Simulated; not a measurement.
# ZrC/CaO/ZrC: predicting the current at a higher bias

**Method.** Plane waves with PAW datasets, PBE. The lower electrode is ZrC (rock salt 001), the upper ZrC (rock salt 001) and the barrier 3 atomic planes of CaO (rock salt 001), 9.9 Å between the electrodes' last planes; the interfaces come from a short slab relaxed first (with D3(BJ) where the barrier is layered). Density and potential are solved under bias with the ions held; a positive bias raises the lower lead's Fermi level. The zero-bias conductance is G₀ = 2.04e12 S/m². The mesh check is the change of the current on every other mesh point.

Runs in hand:

| V (V) | J (ampere/m²) | J / G₀V | mesh check (%) | lead misfit (meV) |
| --- | --- | --- | --- | --- |
| −0.50 | −6.61e11 | 0.6490 | 38 | 47 |
| +0.50 | 6.59e11 | 0.6476 | 38 | 48 |

Q: Write J = G₀V (1 + aV + bV²), the first terms of a series in the bias, fix a and b from the two rows, and predict J at +1.5 V.

A: The odd part gives a = (0.6476 − 0.6490) / (2 × 0.5) = −0.001 V⁻¹, and the even part b = ((0.6476 + 0.6490) / 2 − 1) / 0.5² = −1.407 V⁻². At 1.5 V the bracket is 1 + (−0.002) + (−3.165) = −2.167, so J = −6.62e12 ampere/m².

What the calculation gave: The run gave 4.06e12 ampere/m² (J / G₀V = 1.328), with a mesh check of 33 %. The series gives a current of the wrong sign, so it fails outright. Whether higher terms of the series or mesh errors of the fitted rows make the miss wasn't traced.

**Limits.** The interfaces are ideal, one cell wide, strained to a common net and relaxed from one registry with their symmetry kept. No spin-orbit coupling, phonons, disorder or image charges enter. The rows shown are chosen by tests on error estimates (under 100 to 120 %), lead steps (under 150 meV, though the program warns over 25), intact interfaces and, for fits, a steady trend in the rows shown; the data set holds 87 series of this kind, and not all pass.

What the underlying runs cost (PBE, cutoff 420 eV), all on 4 threads of Arm Neoverse V1, shared host:

| run | formula | atoms | k-mesh | wall time |
| --- | --- | --- | --- | --- |
| cell relaxation | ZrC | 4 | 10×10×7 | 4.1 s |
| relaxation of atoms | CaZr2C2O | 24 | 8×8×1 | 1.9 min |
| SCF and current under bias | CaZr8C8O | 54 | 8×8×1 | 87 min |
